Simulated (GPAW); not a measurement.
Computed results, one entry a study.

### A Fe chain with an O atom bridging one bond: relaxation, then transmission at several levels

The cell holds 13 atoms: 12 Fe and 1 O. Cell: a = 9.000 Å, b = 9.000 Å, c = 27.320 Å, α = 90.0°, β = 90.0°, γ = 90.0°. Regions: left lead, 6 atoms (6 Fe); channel, 1 atom (1 O); right lead, 6 atoms (6 Fe). Vacuum lies along a and b. The structure is stacked along c, and the current runs across the ab planes.

```yaml
method: GPAW LCAO, PAW setups; Landauer transmission from Green's functions with principal layers (ASE), zero bias (and 2 further levels or steps)
program: GPAW 26.7.0
settings_of_one_run: DZP basis, PBE, grid spacing 0.18 Å, smearing width 0.1 eV, energies (-2, 2, 0.025) eV, broadening 0.0001 eV, 1×1×3 SCF mesh, 17 k-points along the leads, period 6.78 Å, temperature 300 K, bias (0.1, 0.2, 0.5, 1, 1.5, 2) V, collinear spin, starting moments on Fe, summing to 36 μB
cost: 7 runs, 52 min in all on 1 thread of Arm Neoverse V1, shared host (the runs of this entry)
notes: The leads kept an estimated spacing and the cell its length, so the junction may be under some tension or compression. The geometry comes from the orbital basis, which tends to overbind, and kept the symmetry of the start, so a structure of lower symmetry may lie lower. The currents use the zero-bias T(E) throughout, which holds only while the bias is small against the distance to the nearest feature. One magnetic start was tried; another order may lie lower.
conductance: 1.79 G₀
transmission_at_the_fermi_level_mean_of_the_spins: 1.83
```

In the dzp basis the junction conducts 1.79 G₀ at 300 K, with T = 1.83 as the mean of the two spins at the Fermi level; the sz basis reaches that conductance within 10 %. Relaxation moved atoms by up to 0.20 Å and took the conductance from 1.85 to 1.79 G₀, as a ratio a smaller change than the step from dzp to the minimal basis.

[Logs are printed without paths, hosts, clocks, repeated set-up lines and the standing remarks that a program may print on its own settings, such as how far it seeks lower states.]

[Hosts, paths, dates, database ids (printed as entryN), source tags and the programs' standing remarks are cut or masked in the printed files.]
